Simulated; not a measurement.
# The stack of Ga2Se2 under honeycomb SnS, shifted by a third of the diagonal under a gate, part 3 of 4

Wanted: Fermi level and gate voltage of the stack of Ga2Se2 under honeycomb SnS, shifted by a third of the diagonal as it is charged.

Plane-wave DFT, PBE-D3(BJ), built-in PAW.

So far, potential beyond the upper barrier and gate, less the barrier, from the Fermi level (eV): step 3 (gated layer, added electrons 0, start network) 3.28; step 4 (gated layer, added electrons -1×10¹³ per cm², start atoms) 4.41.

### Step 8. Gated layer, added electrons -11×10¹³ per cm², start atoms

input.yaml

```yaml
crystal:
  lattice:
    - [3.7605375886, 0.0, 0.0]
    - [-1.8802687943, 3.2567210836, 0.0]
    - [0.0, 0.0, 48.3967818349]
  atoms:
    - { symbol: Se, position: [0.3333333333, 0.6666666667, 0.403952479] }
    - { symbol: Ga, position: [0.0, 0.0, 0.4284486557] }
    - { symbol: Ga, position: [0.0, 0.0, 0.4789628453] }
    - { symbol: Se, position: [0.3333333333, 0.6666666667, 0.5033961673] }
    - { symbol: S, position: [0.0, 0.0, 0.5660396411] }
    - { symbol: Sn, position: [0.6666666667, 0.3333333333, 0.596047521] }
  periodic: [true, true, false]
  symmetry: { detect: true }
total_charge: 0.134717
kpoints:
  mp_grid: { grid: [54, 54, 1] }
hamiltonian:
  xc: pbe
  dispersion: d3bj
scf:
  occupations: { method: fermi_dirac, width: 0.05 }
  convergence: { dr2_threshold: 1.0e-10 }
output:
  forces: true
  eigenvalues: true
  write_potential: true
  write_density: true
  volumetric_format: npy
external_charges:
  - { charge: 0, barrier: 10, axis: 3, height: 31.347, sigma: 0.25 }
  - { charge: -0.134717, axis: 3, height: 32.847, sigma: 0.33 }
```

The run is started by

```bash
> dft run input.yaml --threads 4 --pin off --max-ram 12288MiB --backend cpu --events-out ev --progress --plain --runs-dir out
```

Numbers of over 12 decimals in the logs are rounded to 6 here.

The program printed:

```text
[...]
Crystal: 6 atoms, lattice volume = 592.716 Å³
Basis set: ecut = 420 eV, 11621 PW (Γ), exchange–correlation on 54×54×648 points (8 copies of the dense FFT grid, shifted against one another)
Bands: 47, of which v1, the nominal top of the filled ones, is band 39 counted from 1 (38 counted from 0)
Symmetry: 6 space group operations
[...]
k-points: 271 of 2916 (time reversal used)
[...]
--- Band table (eV; the first three rows and the last of 271) ---
  k-point 0: bands = [... 35 lower, -8.6159, -8.4699, -8.4699, -7.6456, -5.8626, -5.0357, -4.9656, -3.2847, ... 4 higher]
  k-point 1: bands = [... 35 lower, -8.6083, -8.4750, -8.4704, -7.6399, -5.8359, -5.0090, -4.9473, -3.3059, ... 4 higher]
  k-point 2: bands = [... 35 lower, -8.6373, -8.4900, -8.4495, -7.6266, -5.7602, -4.9350, -4.8920, -3.3649, ... 4 higher]
  k-point 270: bands = [... 35 lower, -10.1961, -9.5538, -9.5003, -8.3276, -5.5299, -5.4019, -4.7599, -3.5542, ... 4 higher]
[key lines of the parts left out:]
SCF converged after 15 iterations
Free energy (F): -25433.888794 eV
Fermi energy:    -7.625186 eV
```

It took 5.4 min on 4 threads of Arm Neoverse V2, shared host; peak memory 4.5 GiB.

Running mean over a fixed 2.5 Å (it still follows the layers) of the planar mean; beyond a gate it holds the 10 eV model barrier. Table of electron's electrostatic potential energy less the Fermi level by z:

| z (Å) | electron's electrostatic potential energy less the Fermi level (eV) |
| --- | --- |
| 4 | 5.27 |
| 5 | 5.27 |
| 6 | 5.27 |
| 7 | 5.27 |
| 8 | 5.27 |
| 9 | 5.27 |
| 10 | 5.27 |
| 11 | 5.27 |
| 12 | 5.27 |
| 13 | 5.27 |
| 14 | 5.27 |
| 15 | 5.27 |
| 16 | 5.26 |
| 17 | 5.13 |
| 18 | 3.39 |
| 19 | -0.467 |
| 20 | -3.76 |
| 21 | -2.45 |
| 22 | -1.19 |
| 23 | -2.59 |
| 24 | -3.53 |
| 25 | 0.0263 |
| 26 | 1.90 |
| 27 | -0.610 |
| 28 | -3.03 |
| 29 | -1.57 |
| 30 | 2.44 |
| 31 | 9.49 |
| 32 | 15.7 |
| 33 | 19.4 |
| 34 | 19.9 |
| 35 | 20.0 |
| 36 | 20.0 |
| 37 | 20.0 |
| 38 | 20.0 |
| 39 | 20.0 |
| 40 | 20.0 |
| 41 | 20.0 |
| 42 | 20.0 |
| 43 | 20.0 |
| 44 | 20.0 |

Against the uncharged case this takes -6.70 V.

### Step 9. Gated layer, added electrons 2×10¹³ per cm²

input.yaml, the sections that differ from step 8:

```yaml
total_charge: -0.024494
kpoints:
  mp_grid: { grid: [54, 54, 1] }
  band_path:
    path: [[0, 0, 0], [0.5, 0, 0], [0.33333333, 0.33333333, 0], [0, 0, 0]]
    npoints: 16
output:
  forces: true
  eigenvalues: true
  dos: { projected: true, e_range: [-3, 3], de: 0.01 }
  write_potential: true
  write_density: true
  volumetric_format: npy
  elf: true
external_charges:
  - { charge: 0, barrier: 10, axis: 3, height: 31.347, sigma: 0.25 }
  - { charge: 0.024494, axis: 3, height: 32.847, sigma: 0.33 }
# crystal, hamiltonian, scf: as in step 8
```

The program printed:

```text
[...]
Crystal: 6 atoms, lattice volume = 592.716 Å³
Basis set: ecut = 420 eV, 11621 PW (Γ), exchange–correlation on 54×54×648 points (8 copies of the dense FFT grid, shifted against one another)
Bands: 47, of which v1, the nominal top of the filled ones, is band 39 counted from 1 (38 counted from 0)
Symmetry: 6 space group operations
[...]
k-points: 271 of 2916 (time reversal used)
[...]
--- Band table (eV; the first three rows and the last of 271) ---
  k-point 0: bands = [... 35 lower, -5.0083, -4.8791, -4.8791, -4.3389, -2.5406, -2.1326, -1.4248, 0.0798, ... 4 higher]
  k-point 1: bands = [... 35 lower, -5.0144, -4.9115, -4.8845, -4.3336, -2.5152, -2.1119, -1.3971, 0.0608, ... 4 higher]
  k-point 2: bands = [... 35 lower, -5.0327, -4.9967, -4.9007, -4.3216, -2.4438, -2.0521, -1.3179, 0.0060, ... 4 higher]
  k-point 270: bands = [... 35 lower, -6.5976, -5.9941, -5.9115, -5.7357, -2.7979, -1.9268, -1.4031, -0.8165, ... 4 higher]
[key lines of the parts left out:]
SCF converged after 16 iterations
Free energy (F): -25434.864072 eV
Fermi energy:    -3.115256 eV
```

It took 5.9 min on 4 threads; peak memory 4.5 GiB; 24 min of CPU time.

The density of states has structure finer than the step of the table below, so its rows give means over 0.2 eV, whole bins alone (the curve runs from -3 to 1.99 eV). Peaks (eV: height): -2.86: 6.75, -2.49: 8.75, -2.16: 15.8, -1.20: 3.45, 0.40: 4.72, 1.77: 6.32.

Density of states against energy, zero at the Fermi level; means over each step:

energy (eV), density of states (states/eV a cell) and a bar:
```
     -2.8        4.7 #####################
     -2.6        5.6 #########################
     -2.4        5.2 #######################
     -2.2        6.7 ##############################
     -2.0        2.3 ##########
     -1.8        1.4 ######
     -1.6        0.9 ####
     -1.4        1.0 #####
     -1.2        1.1 #####
     -1.0        0.0 
     -0.8        0.0 
     -0.6        0.0 
     -0.4        0.0 
     -0.2        0.0 
      0.0        0.4 ##
      0.2        1.4 ######
      0.4        2.8 ############
      0.6        1.6 #######
      0.8        1.2 #####
      1.0        1.9 #########
      1.2        3.7 ################
      1.4        4.3 ###################
      1.6        3.3 ###############
      1.8        4.6 #####################
```

Against the uncharged case this takes +1.51 V.

### Step 10. Gated layer, added electrons 6×10¹³ per cm²

input.yaml, as its differences from that of step 9:

```diff
@@ -14,3 +14,3 @@
   symmetry: { detect: true }
-total_charge: -0.024494
+total_charge: -0.073482
 kpoints:
@@ -36,2 +36,2 @@
   - { charge: 0, barrier: 10, axis: 3, height: 31.347, sigma: 0.25 }
-  - { charge: 0.024494, axis: 3, height: 32.847, sigma: 0.33 }
+  - { charge: 0.073482, axis: 3, height: 32.847, sigma: 0.33 }
```

The program printed:

```text
[...]
Crystal: 6 atoms, lattice volume = 592.716 Å³
Basis set: ecut = 420 eV, 11621 PW (Γ), exchange–correlation on 54×54×648 points (8 copies of the dense FFT grid, shifted against one another)
Bands: 47, of which v1, the nominal top of the filled ones, is band 39 counted from 1 (38 counted from 0)
Symmetry: 6 space group operations
[...]
k-points: 271 of 2916 (time reversal used)
[...]
--- Band table (eV; the first three rows and the last of 271) ---
  k-point 0: bands = [... 35 lower, -4.0477, -3.9177, -3.9177, -3.3997, -1.6517, -1.1874, -0.4640, 1.0078, ... 4 higher]
  k-point 1: bands = [... 35 lower, -4.0539, -3.9503, -3.9231, -3.3939, -1.6269, -1.1660, -0.4363, 0.9886, ... 4 higher]
  k-point 2: bands = [... 35 lower, -4.0722, -4.0373, -3.9393, -3.3809, -1.5573, -1.1042, -0.3571, 0.9329, ... 4 higher]
  k-point 270: bands = [... 35 lower, -5.6377, -5.0343, -4.9516, -4.8577, -1.9222, -0.9674, -0.5134, 0.0931, ... 4 higher]
[key lines of the parts left out:]
SCF converged after 17 iterations
Free energy (F): -25434.910026 eV
Fermi energy:    -2.154901 eV
```

Elapsed: 6.1 min, on 4 threads; peak memory 4.5 GiB; 24 min of CPU time.

Against the uncharged case this takes +3.43 V.

### Step 11. The series together

This step: plane-wave DFT, PBE-D3(BJ), built-in PAW; charging by gates.

The potential behind each gate is read from every run and counted from the uncharged case.

Voltage on the gate against the layer's Fermi level, from the uncharged case. Table of gate voltage by added electrons:

| added electrons (10¹³ per cm²) | gate voltage (V) |
| --- | --- |
| -11.00 | -6.70 |
| -7.00 | -4.60 |
| -4.00 | -2.94 |
| -2.00 | -1.76 |
| -1.00 | -1.13 |
| 0.00 | 0 |
| 2.00 | 1.51 |
| 6.00 | 3.43 |

Charge step over voltage step between neighbouring densities. The total capacitance by added electrons:

| added electrons (10¹³ per cm²) | total capacitance (µF/cm²) |
| --- | --- |
| -9.00 | 3.04 |
| -5.50 | 2.91 |
| -3.00 | 2.71 |
| -1.50 | 2.54 |
| -0.50 | 1.42 |
| 1.00 | 2.12 |
| 4.00 | 3.33 |

Work function of the face away from the gate. The work function of the far face by added electrons:

| added electrons (1e13 /cm²) | work function of the far face (eV) |
| --- | --- |
| -11.00 | 5.27 |
| -7.00 | 5.34 |
| -4.00 | 5.41 |
| -2.00 | 5.46 |
| -1.00 | 5.46 |
| 0.00 | 4.98 |
| 2.00 | 4.46 |
| 6.00 | 4.46 |

By hand: 10¹³ electrons per cm² are 0.001 e/Å², which by Gauss's law end a field of 0.181 V/Å. At 11×10¹³ holes per cm² the field towards a gate is 1.990 V/Å, which over the 4 Å from the outer atoms would drop 7.96 V; the run needs 6.70 V.

### Step 12. A changed input

This step: plane-wave DFT, PBE-D3(BJ), built-in PAW.

A run with a changed input: it repeats the earlier run at -1 × 10¹³ added electrons per cm² with kpoints.mp_grid.grid from [54, 54, 1] to [27, 27, 1].

input.yaml, the sections that differ from step 10:

```yaml
total_charge: 0.012247
kpoints:
  mp_grid: { grid: [27, 27, 1] }
output:
  forces: true
  eigenvalues: true
  write_potential: true
  write_density: true
  volumetric_format: npy
external_charges:
  - { charge: 0, barrier: 10, axis: 3, height: 31.347, sigma: 0.25 }
  - { charge: -0.012247, axis: 3, height: 32.847, sigma: 0.33 }
# crystal, hamiltonian, scf: as in step 10
```

The program printed:

```text
[...]
Crystal: 6 atoms, lattice volume = 592.716 Å³
Basis set: ecut = 420 eV, 11621 PW (Γ), exchange–correlation on 54×54×648 points (8 copies of the dense FFT grid, shifted against one another)
Bands: 47, of which v1, the nominal top of the filled ones, is band 39 counted from 1 (38 counted from 0)
Symmetry: 6 space group operations
[...]
k-points: 75 of 729 (time reversal used)
[...]
SCF iter   1: F=—  HF=-25435.443470 eV  |F-HF|=—  |Δ(HF+E_count)|=         —  Δρ=1.73e-2  dr2=3.50e0  ethr=3.10e-3  ⟨swp⟩=16.6  Hψ=21632  notcnv=0  defer=1
[...]
SCF iter  14: F=-25434.757409 eV  HF=-25434.757409 eV  |F-HF|=5.75e-10  |Δ(HF+E_count)|=  9.60e-10  Δρ=6.79e-8  dr2=8.45e-11  ethr=1.00e-12  ⟨swp⟩=22.9  Hψ=30224  notcnv=0
SCF 1 converged in 14 iterations: F = -25434.757409 eV  dr2 = 8.45e-11
[...]
SCF converged after 14 iterations
Free energy (F): -25434.757409 eV
[...]
Internal energy: -25434.754959 eV  (E = F + TS)
E sigma→0 (E₀):  -25434.756184 eV
Entropy (-TS):   -0.002450 eV (-0.408 meV/atom)
Fermi energy:    -4.938704 eV
[...]
--- Forces (eV/Å), atoms and charges each counted from 1 ---
  atom   1  Se     0.00000000    -0.00000000     0.00143660
  atom   2  Ga     0.00000000     0.00000000    -0.00101719
  atom   3  Ga     0.00000000     0.00000000     0.02186557
  atom   4  Se     0.00000000    -0.00000000    -0.01938449
  atom   5  S     -0.00000000    -0.00000000    -0.03882357
  atom   6  Sn    -0.00000000     0.00000000    -0.26011007
  external charge   1     0.00000000     0.00000000     0.29714782
  external charge   2     0.00000000     0.00000000    -0.00111251
  max |Σ_I F_I| component, the external charges' with the atoms': 2.16e-6 eV/Å
--- Band table (eV; the first three rows and the last of 75) ---
  k-point 0: bands = [... 35 lower, -5.8052, -5.6814, -5.6814, -5.0956, -3.2166, -2.8518, -2.2219, -0.5602, ... 4 higher]
  k-point 1: bands = [... 35 lower, -5.8297, -5.7886, -5.7029, -5.0797, -3.1115, -2.7800, -2.1152, -0.6315, ... 4 higher]
  k-point 2: bands = [... 35 lower, -5.9329, -5.9002, -5.7648, -5.0629, -2.8589, -2.5969, -1.8558, -0.8209, ... 4 higher]
  k-point 74: bands = [... 35 lower, -7.3928, -6.7889, -6.7076, -6.3364, -3.3998, -2.7234, -2.0989, -1.4920, ... 4 higher]
```

Elapsed: 88 s, on 4 threads; peak memory 1.9 GiB.

| quantity | this run | earlier run | difference |
| --- | --- | --- | --- |
| potential beyond the upper barrier and gate, less the barrier, from the Fermi level (eV) | 4.414 | 4.414 | 0 |

Nothing in the table moves by 0.01 in its unit. The run took 14 SCF cycles against 15.

The change did no harm here.

(Continued in part 4 of 4.)

[Logs are printed without paths, hosts, clocks, repeated set-up lines and the standing remarks that a program may print on its own settings, such as how far it seeks lower states.]

[Hosts, paths, dates, database ids (printed as entryN), source tags and the programs' standing remarks are cut or masked in the printed files.]

[Maps of the electrostatic potential energy from the program leave out the sawtooth potential of an applied field or a dipole correction, so their vacuum need not be flat; planar profiles and work functions include it.]
